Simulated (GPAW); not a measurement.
**Screening of a field by 1T-TiSSe monolayer**

Aim: the dipole that a field along the normal induces in 1T-TiSSe monolayer.

Calculated with GPAW 26.7.0; GPAW, PAW setups; layer in a repeated cell with vacuum, relaxation of atoms and in-plane cell, in the first sound run; inputs show where later runs differ.

## Step 1: The starting structure

The cell holds 3 atoms: 1 Se, 1 Ti and 1 S. Its edges and angles: a = 3.475 Å, b = 3.475 Å, c = 19.255 Å, α = 90.0°, β = 90.0°, γ = 120.0°. Vacuum lies along c.

## Step 2: Relaxation

The atoms are relaxed first, since the surface dipole, and with it the work function, follows the positions of the outer layers.

Contents of run.py:

```python
import json
import numpy as np
from ase import Atoms
from ase.filters import FrechetCellFilter
from ase.optimize import BFGS
from gpaw import GPAW, PW

slab = Atoms(
    ['Se', 'Ti', 'S'],
    positions=[
        [1.73750, 1.00315, 8.00000],
        [0.00000, 0.00000, 9.74654],
        [-0.00000, 2.00629, 11.25481]],
    cell=[[3.475, 0.0, 0.0], [-1.7375, 3.00944, 0.0], [0.0, 0.0, 19.2548]],
    pbc=[True, True, True])

slab.calc = GPAW(mode=PW(600), xc='PBE', kpts={'size': (9, 9, 1), 'gamma': True},
                 occupations={'name': 'fermi-dirac', 'width': 0.05}, nbands='160%',
                 convergence={'density': 1e-05}, maxiter=200,
                 symmetry={'tolerance': 1e-3}, txt='slab.txt')
result = {}
# The in-plane cell is free; stress needs a cell that repeats along all three vectors
path = []
opt = BFGS(FrechetCellFilter(slab, mask=[1, 1, 0, 0, 0, 1]), maxstep=0.2)
opt.attach(lambda: path.append((slab.get_potential_energy(), slab.positions.tolist(), slab.get_forces().tolist())))
result['relaxed'] = bool(opt.run(fmax=0.02, steps=45))
result['path'] = path
result['cell'] = slab.cell.tolist()
print('in-plane lattice', slab.cell.cellpar().round(4)[[0, 1, 5]])
energy = slab.get_potential_energy()
fermi = slab.calc.get_fermi_level()
v = slab.calc.get_electrostatic_potential().mean((0, 1)) - fermi
n = slab.calc.get_pseudo_density().mean((0, 1))
L = slab.cell[2, 2]
z = np.arange(len(v)) * L / len(v)
low, high = slab.positions[:, 2].min(), slab.positions[:, 2].max()
below, above = np.interp([low - 5.8, high + 5.8], z, v)
slopes = [np.interp(x, z, np.gradient(v, z)) for x in (low - 5.8, high + 5.8)]
eps = np.array([[slab.calc.get_eigenvalues(k, s) for k in range(len(slab.calc.get_ibz_k_points()))]
                for s in range(slab.calc.get_number_of_spins())]) - fermi
top, bottom = eps[eps < 0].max(), eps[eps > 0].min()
dipole = slab.get_dipole_moment()[2]
print(f'energy {energy:.4f} eV, Fermi level {fermi:.4f} eV, dipole {dipole:.5f} e A')
print(f'potential 5.8 A off the faces, from the Fermi level: lower {below:.4f} eV, upper {above:.4f} eV')
print(f'slope of the potential there: lower {slopes[0]:.5f}, upper {slopes[1]:.5f} eV/A')
print(f'nearest levels on the mesh: {top:.4f} and {bottom:.4f} eV')
print('magnetic moment', round(slab.get_magnetic_moment(), 3))
result.update(energy=energy, fermi=fermi, dipole=dipole, below=below, above=above, slopes=slopes, edges=[top, bottom],
              z=z.tolist(), v=v.tolist(), n=n.tolist(), positions=slab.positions.tolist(),
              forces=slab.get_forces(apply_constraint=False).tolist(), moments=slab.get_magnetic_moments().tolist())
json.dump(result, open('result.json', 'w'))
```

On the command line:

```
$ OMP_NUM_THREADS=1 OPENBLAS_NUM_THREADS=1 python run.py
```

What it wrote:

```text
Step          Energy          fmax
BFGS:    0      -17.695491        1.569515
BFGS:    1      -17.759394        1.310424
BFGS:    2      -17.884751        0.366782
BFGS:    3      -17.891732        0.205927
BFGS:    4      -17.894803        0.173796
BFGS:    5      -17.903220        0.184228
BFGS:    6      -17.904778        0.175714
BFGS:    7      -17.907000        0.080169
BFGS:    8      -17.907519        0.027079
BFGS:    9      -17.907571        0.003370
in-plane lattice [  3.4708   3.4708 120.    ]
energy -17.9047 eV, Fermi level -1.9163 eV, dipole -0.00569 e A
potential 5.8 A off the faces, from the Fermi level: lower 5.4483 eV, upper 5.4726 eV
slope of the potential there: lower -0.00519, upper -0.00519 eV/A
nearest levels on the mesh: -0.3083 and 0.0427 eV
magnetic moment 0.0
```

It took 3.5 min on 1 thread of Arm Neoverse V2, shared host; peak memory 0.37 GiB.

Numbers from this step:

```yaml
dipole_along_the_normal: -0.005695 e·Å
levels_nearest_the_fermi_level_on_the_mesh: -0.3083, 0.04265 eV from the Fermi level
```

Electrostatic potential energy of an electron (without an applied field's), less the Fermi level, planar mean against z:

```csv
z (Å),"electrostatic potential energy of an electron (without an applied field's), less the Fermi level, planar mean (eV)"
0.0,5.46
0.5,5.46
1.0,5.46
1.5,5.45
2.0,5.45
2.5,5.45
3.0,5.44
3.5,5.44
4.0,5.44
4.5,5.44
5.0,5.43
5.5,5.41
6.0,5.35
6.5,5.06
7.0,3.77
7.5,-1.74
8.0,-16.1
8.5,-10.2
9.0,-3.97
9.5,-11.1
10.0,-11.9
10.5,-6.49
11.0,-15.0
11.5,-5.73
12.0,2.91
12.5,4.97
13.0,5.39
13.5,5.47
14.0,5.48
14.5,5.48
15.0,5.48
15.5,5.48
16.0,5.48
16.5,5.47
17.0,5.47
17.5,5.47
18.0,5.47
18.5,5.46
19.0,5.46
```

The pseudo valence density, planar mean by z:

```csv
z (Å),"pseudo valence density, planar mean (e/Å³)"
4,1.1e-5
5,2.0e-4
6,0.00402
7,0.0829
8,0.246
9,0.365
10,0.968
11,0.379
12,0.136
13,0.00613
14,2.5e-4
15,1.1e-5
```

The relaxation lowered the energy of the cell by 0.215 eV (energies extrapolated to zero smearing; the optimiser's log prints free energies). The largest force left on a free atom is 0.0034 eV/Å.

## Step 3: Plane waves, PBE

With the geometry fixed, the planar mean of the potential gives the vacuum level on each side.

This step: GPAW, PAW setups; slab in vacuum (GPAW 26.7.0).

The cell differs from the one that the last finished run ended in (c 19.255 → 18.974 Å).

Edit run.py of step 2 so:

```diff
@@ -3,4 +3,2 @@
 from ase import Atoms
-from ase.filters import FrechetCellFilter
-from ase.optimize import BFGS
 from gpaw import GPAW, PW
@@ -10,21 +8,14 @@
     positions=[
-        [1.73750, 1.00315, 8.00000],
-        [0.00000, 0.00000, 9.74654],
-        [-0.00000, 2.00629, 11.25481]],
-    cell=[[3.475, 0.0, 0.0], [-1.7375, 3.00944, 0.0], [0.0, 0.0, 19.2548]],
-    pbc=[True, True, True])
+        [1.73540, 1.00194, 8.00000],
+        [0.00000, 0.00000, 9.62995],
+        [-0.00000, 2.00386, 10.97427]],
+    cell=[[3.47079, -0.0, 0.0], [-1.7354, 3.0058, 0.0], [0.0, 0.0, 18.9743]],
+    pbc=[True, True, False])
 
-slab.calc = GPAW(mode=PW(600), xc='PBE', kpts={'size': (9, 9, 1), 'gamma': True},
+slab.calc = GPAW(mode=PW(400), xc='PBE', kpts={'size': (9, 9, 1), 'gamma': True},
                  occupations={'name': 'fermi-dirac', 'width': 0.05}, nbands='160%',
                  convergence={'density': 1e-05}, maxiter=200,
+                 poissonsolver={'dipolelayer': 'xy'},
                  symmetry={'tolerance': 1e-3}, txt='slab.txt')
 result = {}
-# The in-plane cell is free; stress needs a cell that repeats along all three vectors
-path = []
-opt = BFGS(FrechetCellFilter(slab, mask=[1, 1, 0, 0, 0, 1]), maxstep=0.2)
-opt.attach(lambda: path.append((slab.get_potential_energy(), slab.positions.tolist(), slab.get_forces().tolist())))
-result['relaxed'] = bool(opt.run(fmax=0.02, steps=45))
-result['path'] = path
-result['cell'] = slab.cell.tolist()
-print('in-plane lattice', slab.cell.cellpar().round(4)[[0, 1, 5]])
 energy = slab.get_potential_energy()
```

What it wrote:

```text
energy -17.8266 eV, Fermi level -1.8632 eV, dipole -0.00417 e A
potential 5.8 A off the faces, from the Fermi level: lower 5.4237 eV, upper 5.4979 eV
slope of the potential there: lower -0.00000, upper 0.00005 eV/A
nearest levels on the mesh: -0.3097 and 0.0427 eV
magnetic moment 0.0
```

Elapsed: 20 s, on 1 thread; peak memory 0.19 GiB.

Numbers from this step:

```yaml
dipole_along_the_normal: -0.004170 e·Å
levels_nearest_the_fermi_level_on_the_mesh: -0.3097, 0.04267 eV from the Fermi level
upper_work_function: 5.498 eV
lower_work_function: 5.424 eV
```

Electrostatic potential energy of an electron (without an applied field's), less the Fermi level, planar mean against z:

```csv
z (Å),"electrostatic potential energy of an electron (without an applied field's), less the Fermi level, planar mean (eV)"
0.0,5.46
0.5,5.42
1.0,5.42
1.5,5.42
2.0,5.42
2.5,5.42
3.0,5.42
3.5,5.42
4.0,5.42
4.5,5.42
5.0,5.42
5.5,5.40
6.0,5.30
6.5,4.88
7.0,2.95
7.5,-4.83
8.0,-17.8
8.5,-7.03
9.0,-4.92
9.5,-13.2
10.0,-9.63
10.5,-7.64
11.0,-15.2
11.5,-2.33
12.0,3.80
12.5,5.15
13.0,5.43
13.5,5.48
14.0,5.49
14.5,5.50
15.0,5.50
15.5,5.50
16.0,5.50
16.5,5.50
17.0,5.50
17.5,5.50
18.0,5.50
18.5,5.50
```

The pseudo valence density, planar mean by z:

```csv
z (Å),"pseudo valence density, planar mean (e/Å³)"
0.00,0
0.63,0
1.26,0
1.90,0
2.53,0
3.16,0
3.79,1.0e-5
4.43,5.2e-5
5.27,6.6e-4
5.90,0.00445
6.54,0.0306
7.17,0.180
7.80,0.282
8.43,0.410
9.07,0.455
9.70,1.17
10.33,0.467
10.96,0.352
11.60,0.254
12.23,0.0462
12.86,0.00605
13.49,8.0e-4
14.34,5.6e-5
14.97,7.9e-6
15.60,0
16.23,0
16.87,0
17.50,0
18.13,0
18.76,0
```

The potential is flat to 5.1e-5 eV/Å where it is read, so the vacuum is wide enough.

## Step 4: Field on

A uniform field along the normal polarises the slab; the atoms stay fixed, so this is the electronic response alone.

Edit run.py of step 3 so:

```diff
@@ -4,2 +4,3 @@
 from gpaw import GPAW, PW
+from gpaw.external import ConstantElectricField
 
@@ -18,2 +19,3 @@
                  poissonsolver={'dipolelayer': 'xy'},
+                 external=ConstantElectricField(-0.2, [0, 0, 1]),
                  symmetry={'tolerance': 1e-3}, txt='slab.txt')
```

What it wrote:

```text
energy -17.8333 eV, Fermi level -1.8591 eV, dipole -0.06246 e A
potential 5.8 A off the faces, from the Fermi level: lower 4.9116 eV, upper 5.9950 eV
slope of the potential there: lower 0.00002, upper 0.00007 eV/A
nearest levels on the mesh: -0.3029 and 0.0425 eV
magnetic moment 0.0
```

Run time: 58 s. Hardware: 1 thread; peak memory 0.26 GiB.

Numbers from this step:

```yaml
dipole_along_the_normal: -0.06246 e·Å
levels_nearest_the_fermi_level_on_the_mesh: -0.3029, 0.04250 eV from the Fermi level
potential_below_the_slab_the_applied_field_s_own_ramp_left_out: 4.912 eV from the Fermi level
potential_above_the_slab_the_applied_field_s_own_ramp_left_out: 5.995 eV from the Fermi level
```

Electrostatic potential energy of an electron (without an applied field's), less the Fermi level, planar mean against z:

```csv
z (Å),"electrostatic potential energy of an electron (without an applied field's), less the Fermi level, planar mean (eV)"
0.0,5.45
0.5,4.91
1.0,4.91
1.5,4.91
2.0,4.91
2.5,4.91
3.0,4.91
3.5,4.91
4.0,4.91
4.5,4.91
5.0,4.91
5.5,4.89
6.0,4.80
6.5,4.39
7.0,2.51
7.5,-5.20
8.0,-18.1
8.5,-7.22
9.0,-5.01
9.5,-13.1
10.0,-9.53
10.5,-7.44
11.0,-14.9
11.5,-1.95
12.0,4.24
12.5,5.63
13.0,5.92
13.5,5.98
14.0,5.99
14.5,5.99
15.0,5.99
15.5,5.99
16.0,5.99
16.5,5.99
17.0,5.99
17.5,5.99
18.0,5.99
18.5,5.99
```

The dipole is now -0.0625 e Å, against -0.0042 in the run without a field.

## Step 5: Field on

Edit run.py of step 4 so:

```diff
@@ -19,3 +19,3 @@
                  poissonsolver={'dipolelayer': 'xy'},
-                 external=ConstantElectricField(-0.2, [0, 0, 1]),
+                 external=ConstantElectricField(-0.1, [0, 0, 1]),
                  symmetry={'tolerance': 1e-3}, txt='slab.txt')
```

What it wrote:

```text
energy -17.8285 eV, Fermi level -1.8608 eV, dipole -0.03338 e A
potential 5.8 A off the faces, from the Fermi level: lower 5.1671 eV, upper 5.7459 eV
slope of the potential there: lower 0.00001, upper 0.00006 eV/A
nearest levels on the mesh: -0.3063 and 0.0426 eV
magnetic moment 0.0
```

Elapsed: 61 s, on 1 thread; peak memory 0.26 GiB.

This step gave:

- dipole along the normal: -0.03338 e·Å
- levels nearest the Fermi level on the mesh: -0.3063, 0.04258 eV from the Fermi level
- potential below the slab, the applied field's own ramp left out: 5.167 eV from the Fermi level
- potential above the slab, the applied field's own ramp left out: 5.746 eV from the Fermi level

Electrostatic potential energy of an electron (without an applied field's), less the Fermi level, planar mean against z:

z (Å), electrostatic potential energy of an electron (without an applied field's), less the Fermi level, planar mean (eV) and a bar from the least value:
```
      0.0        5.5 ##############################
      0.5        5.2 #############################
      1.0        5.2 #############################
      1.5        5.2 #############################
      2.0        5.2 #############################
      2.5        5.2 #############################
      3.0        5.2 #############################
      3.5        5.2 #############################
      4.0        5.2 #############################
      4.5        5.2 #############################
      5.0        5.2 #############################
      5.5        5.1 #############################
      6.0        5.1 #############################
      6.5        4.6 #############################
      7.0        2.7 ##########################
      7.5       -5.0 ################
      8.0      -17.9 
      8.5       -7.1 ##############
      9.0       -5.0 ################
      9.5      -13.1 ######
     10.0       -9.6 ###########
     10.5       -7.5 #############
     11.0      -15.1 ####
     11.5       -2.1 ####################
     12.0        4.0 ############################
     12.5        5.4 ##############################
     13.0        5.7 ##############################
     13.5        5.7 ##############################
     14.0        5.7 ##############################
     14.5        5.7 ##############################
     15.0        5.7 ##############################
     15.5        5.7 ##############################
     16.0        5.7 ##############################
     16.5        5.7 ##############################
     17.0        5.7 ##############################
     17.5        5.7 ##############################
     18.0        5.7 ##############################
     18.5        5.7 ##############################
```

The dipole is now -0.0334 e Å, against -0.0042 in the run without a field.

## Step 6: In a field

Edit run.py of step 5 so:

```diff
@@ -19,3 +19,3 @@
                  poissonsolver={'dipolelayer': 'xy'},
-                 external=ConstantElectricField(-0.1, [0, 0, 1]),
+                 external=ConstantElectricField(-0.05, [0, 0, 1]),
                  symmetry={'tolerance': 1e-3}, txt='slab.txt')
```

What it wrote:

```text
energy -17.8272 eV, Fermi level -1.8619 eV, dipole -0.01883 e A
potential 5.8 A off the faces, from the Fermi level: lower 5.2953 eV, upper 5.6218 eV
slope of the potential there: lower 0.00000, upper 0.00006 eV/A
nearest levels on the mesh: -0.3079 and 0.0426 eV
magnetic moment 0.0
```

Wall time 61 s (1 thread); peak memory 0.26 GiB.

The electrostatic potential energy of an electron (without an applied field's), less the Fermi level, planar mean by z:

```csv
z (Å),"electrostatic potential energy of an electron (without an applied field's), less the Fermi level, planar mean (eV)"
0,5.46
1,5.30
2,5.30
3,5.30
4,5.30
5,5.29
6,5.18
7,2.84
8,-17.9
9,-4.94
10,-9.61
11,-15.2
12,3.91
13,5.55
14,5.62
15,5.62
16,5.62
17,5.62
18,5.62
```

## Step 7: Field on

Edit run.py of step 6 so:

```diff
@@ -19,3 +19,3 @@
                  poissonsolver={'dipolelayer': 'xy'},
-                 external=ConstantElectricField(-0.05, [0, 0, 1]),
+                 external=ConstantElectricField(0.05, [0, 0, 1]),
                  symmetry={'tolerance': 1e-3}, txt='slab.txt')
```

What it wrote:

```text
energy -17.8268 eV, Fermi level -1.8647 eV, dipole 0.01026 e A
potential 5.8 A off the faces, from the Fermi level: lower 5.5524 eV, upper 5.3742 eV
slope of the potential there: lower -0.00001, upper 0.00005 eV/A
nearest levels on the mesh: -0.3114 and 0.0427 eV
magnetic moment 0.0
```

Elapsed: 61 s, on 1 thread; peak memory 0.26 GiB.

Table of electrostatic potential energy of an electron (without an applied field's), less the Fermi level, planar mean by z:

z (Å), electrostatic potential energy of an electron (without an applied field's), less the Fermi level, planar mean (eV) and a bar from the least value:
```
        0        5.5 ##############################
        1        5.6 ##############################
        2        5.6 ##############################
        3        5.6 ##############################
        4        5.6 ##############################
        5        5.5 ##############################
        6        5.4 ##############################
        7        3.1 ###########################
        8      -17.7 
        9       -4.9 #################
       10       -9.7 ##########
       11      -15.3 ###
       12        3.7 ############################
       13        5.3 ##############################
       14        5.4 ##############################
       15        5.4 ##############################
       16        5.4 ##############################
       17        5.4 ##############################
       18        5.4 ##############################
```

(Part 1 of 2 ends here.)

[Logs are printed without paths, hosts, clocks, repeated set-up lines and the standing remarks that a program may print on its own settings, such as how far it seeks lower states.]

[Hosts, paths, dates, database ids (printed as entryN), source tags and the programs' standing remarks are cut or masked in the printed files.]
